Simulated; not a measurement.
# Band gap of PtS2 (1T monolayer) from density functionals to GW, part 2 of 2

Aim: the gap of PtS2 (1T monolayer) at several levels of theory on one structure, with the time that each takes.

Density functionals, hybrids and G0W0, plane waves, PAW. Known limits of the many-body steps: finite bands, screening cutoff and k mesh; no spin-orbit coupling in G0W0; no spin polarisation.

So far. Step 3 (PBE+SOC on the 6×6×1 mesh): Over mesh and listed points the gap is 1.779 eV, from k = (0.150, 0.000, 0.000) to k = (0.250, 0.000, 0.000). The least direct gap found is 1.860 eV, at k = (0.200, 0.000, 0.000). On the 6×6×1 mesh alone the same run gives 2.019 eV, so that mesh misses an edge of PBE+SOC: 2.019 − 1.779 = +0.240 eV.

## Step 5: G0W0@PBE, 6×6×1 mesh, 451 empty bands, screening to 75 eV, PAW set soft_1 files

G0W0 replaces the xc potential by a self-energy built once from the orbitals of the start. Levels are corrected in the window of bands that the input names, at points of the mesh.

This step: G0W0 on PBE, plane waves, PAW; PAW set soft_1.

input.yaml reads:

```yaml
crystal:
  lattice:
    - [3.5414836412, 0.0, 0.0]
    - [-1.7707418206, 3.0670148003, 0.0]
    - [0.0, 0.0, 28.2]
  atoms:
    - { symbol: Pt, position: [0.0, 0.0, 0.5] }
    - { symbol: S, position: [0.3333333333, 0.6666666667, 0.5440355586] }
    - { symbol: S, position: [0.6666666667, 0.3333333333, 0.4559644414] }
  periodic: [true, true, false]
kpoints:
  mp_grid: { grid: [6, 6, 1] }
hamiltonian:
  xc: pbe
  pseudopotentials: { kind: paw, paw: { folder: soft_1 } }
scf:
  occupations: { method: fixed }
  convergence: { dr2_threshold: 1.0e-10 }
gw:
  n_empty_bands: 451
  ecut_chi: 75.0
  qp_bands: [v2, c2]
  qp_kpoints: band_edges
  screening: { model: contour_deformation }
```

Command:

```
$ dft run input.yaml --threads 4 --pin off --max-ram 17510MiB --backend cpu --events-out ev --progress --plain --runs-dir out
```

Numbers of over 12 decimals in the logs are rounded to 6 here.

The program printed:

```text
[...]
Crystal: 3 atoms, lattice volume = 306.302 Å³
Basis set: ecut = 420 eV, 5945 PW (Γ)
Bands: 19, of which v1, the nominal top of the filled ones, is band 15 counted from 1 (14 counted from 0)
Symmetry: 12 space group operations
[...]
k-points: 7 of 36
[...]
1    17     -3.4440   -16.3573    -3.2174   -20.3067  0.7044    -2.6866    -2.7119  root
[...]
6    14     -7.0465   -25.6496     3.4836   -21.7720  0.7029    -7.4466    -7.4405  root
     6    15     -7.0465   -25.6496     3.4836   -21.7720  0.7029    -7.4466    -7.4405  root
     6    16     -4.1750   -16.2100    -3.1321   -20.0417  0.7195    -3.4579    -3.4754  root
     6    17     -4.1750   -16.2100    -3.1321   -20.0417  0.7195    -3.4579    -3.4754  root
[key lines of the parts left out:]
SCF converged after 11 iterations
Free energy (F): -14329.938232 eV
Fermi energy:    -6.361809 eV
```

Elapsed: 1.9 min, on 4 threads of Arm Neoverse V1, shared host; peak memory 2.5 GiB; 7.4 min of CPU time.

Numbers from this step:

```
bands summed                                    : 466
plane waves in the screening matrix             : 477
G0W0 gap over the corrected points              : 3.121 eV
k of the valence top                            : 0.1667, 0.1667, 0
k of the conduction bottom                      : 0, 0.1667, 0
starting gap on the mesh                        : 2.081 eV
Z at the valence top                            : 0.7134
Z at the conduction bottom                      : 0.7282
least direct G0W0 gap over the corrected points : 3.128 eV
```

Over 6 of 7 irreducible mesh points the G0W0 gap is 3.121 eV, from k = (0.167, 0.167, 0.000) to k = (0.000, 0.167, 0.000). The PBE gap of this run on the mesh is 2.081 eV. The two states that bound the G0W0 gap lie that far apart at the start, so the correction of the gap is 3.121 − 2.081 = +1.040 eV.

## Step 6: All levels together

Each gap is the least one over the points named; times are wall times on shared hosts, not benchmarks. A G0W0 time includes the run's own self-consistent start. Runs with listed points see these and the mesh alone, so an edge that moves elsewhere is missed. Rows marked * are further runs, not shown as steps, whose inputs differ from the G0W0 step on the same start in the columns given; solver thresholds can differ too.

```
    level   mesh       files, cutoff  bands summed, screening                          points  gap (eV)            valence top      conduction bottom  least direct gap (eV)     time
      PBE  6×6×1  soft_1 PAW, 420 eV                        -                   mesh and path     1.819  (0.150, 0.000, 0.000)  (0.250, 0.000, 0.000)                  1.939    2.3 s
  PBE+SOC  6×6×1  soft_1 PAW, 420 eV                        -          mesh and listed points     1.779  (0.150, 0.000, 0.000)  (0.250, 0.000, 0.000)                  1.860    9.5 s
    HSE06  6×6×1  soft_1 PAW, 420 eV                        -          mesh and listed points     2.674  (0.167, 0.167, 0.000)  (0.250, 0.000, 0.000)                  2.854     62 s
G0W0@PBE*  6×6×1  soft_1 PAW, 420 eV               197, 41 eV  6 of 7 irreducible mesh points     3.081  (0.167, 0.167, 0.000)  (0.000, 0.167, 0.000)                  3.105     25 s
 G0W0@PBE  6×6×1  soft_1 PAW, 420 eV               466, 75 eV  6 of 7 irreducible mesh points     3.121  (0.167, 0.167, 0.000)  (0.000, 0.167, 0.000)                  3.128  1.9 min
```

## Step 7: Summary of results

- PBE, over mesh and path: 1.819 eV
- PBE+SOC, over mesh and listed points: 1.779 eV
- HSE06, over mesh and listed points: 2.674 eV
- G0W0@PBE (466 bands, 6×6×1), over 6 of 7 irreducible mesh points: 3.121 eV
- known limits: finite bands, screening cutoff and k mesh; no spin-orbit coupling in G0W0; no spin polarisation

In words: The rows run from 1.779 eV (PBE+SOC) to 3.121 eV (G0W0@PBE (466 bands, 6×6×1)). They differ in bands and screening cutoff of G0W0 and the points over which the gap was sought as well as in level, so only pairs that share these are like for like. PBE+SOC against PBE: 1.779 − 1.819 = −0.040 eV, with the same mesh, set of files (read in its fully relativistic form for the spin-orbit run) and cutoff, and both edges at the same k points. The spin-orbit run sees mesh and listed points alone, so its gap is an upper bound: the coupling can move an edge off these points, and the change over the zone, its sign included where it is small, is not known. G0W0@PBE (466 bands, 6×6×1) moves the gap of its own start on the mesh by 3.121 − 2.081 = +1.040 eV, between the same two levels. Over mesh and path, PBE puts the valence top at k = (0.150, 0.000, 0.000) and conduction bottom at k = (0.250, 0.000, 0.000), where no G0W0 correction was computed. The G0W0 gap over the whole zone is therefore not known from this run; at its settings it can only be equal to or under the 3.121 eV found, and no correction is carried over from another point. For the start itself the gap is 1.819 eV over mesh and path and 2.081 eV on the mesh of the G0W0 run. What spin-orbit coupling does to the G0W0 levels was not computed, so no sum with the G0W0 gap is formed. For G0W0@PBE: from 197 bands and 41 eV to 466 bands and 75 eV the gap moves by 3.121 − 3.081 = +0.040 eV; bands and screening cutoff rise together, so their parts are not told apart. Two runs can't test a law of convergence, so the limit is not known. The G0W0 runs are scalar-relativistic. The runs have no spin polarisation, and the cell holds Pt; whether a magnetic state lies lower is not shown here. Where d states form a band edge, one-shot GW is known to depend on its start; the orbital character of the edges was not analysed here. No pair of G0W0 runs that differ in the mesh alone is shown (6×6×1 is a supercell whose nearest images lie 21 Å apart), so the error from the mesh is not known here. G0W0 is shown with one set of atomic data (soft_1 PAW), so the error from the files is not known here.

[Paths, hosts, dates, memory and timing lines, banners, echoed tables and standing remarks are left out of the program output.]

[Logs are printed without paths, hosts, clocks, repeated set-up lines and the standing remarks that a program may print on its own settings, such as how far it seeks lower states.]

[Runs of the session that timed out or met a known fault of the program may be left out.]

[Cells called generated may have been cut or substituted from an entry of the Crystallography Open Database or the Materials Project.]

[Hosts, paths, dates, database ids (printed as entryN), source tags and the programs' standing remarks are cut or masked in the printed files.]
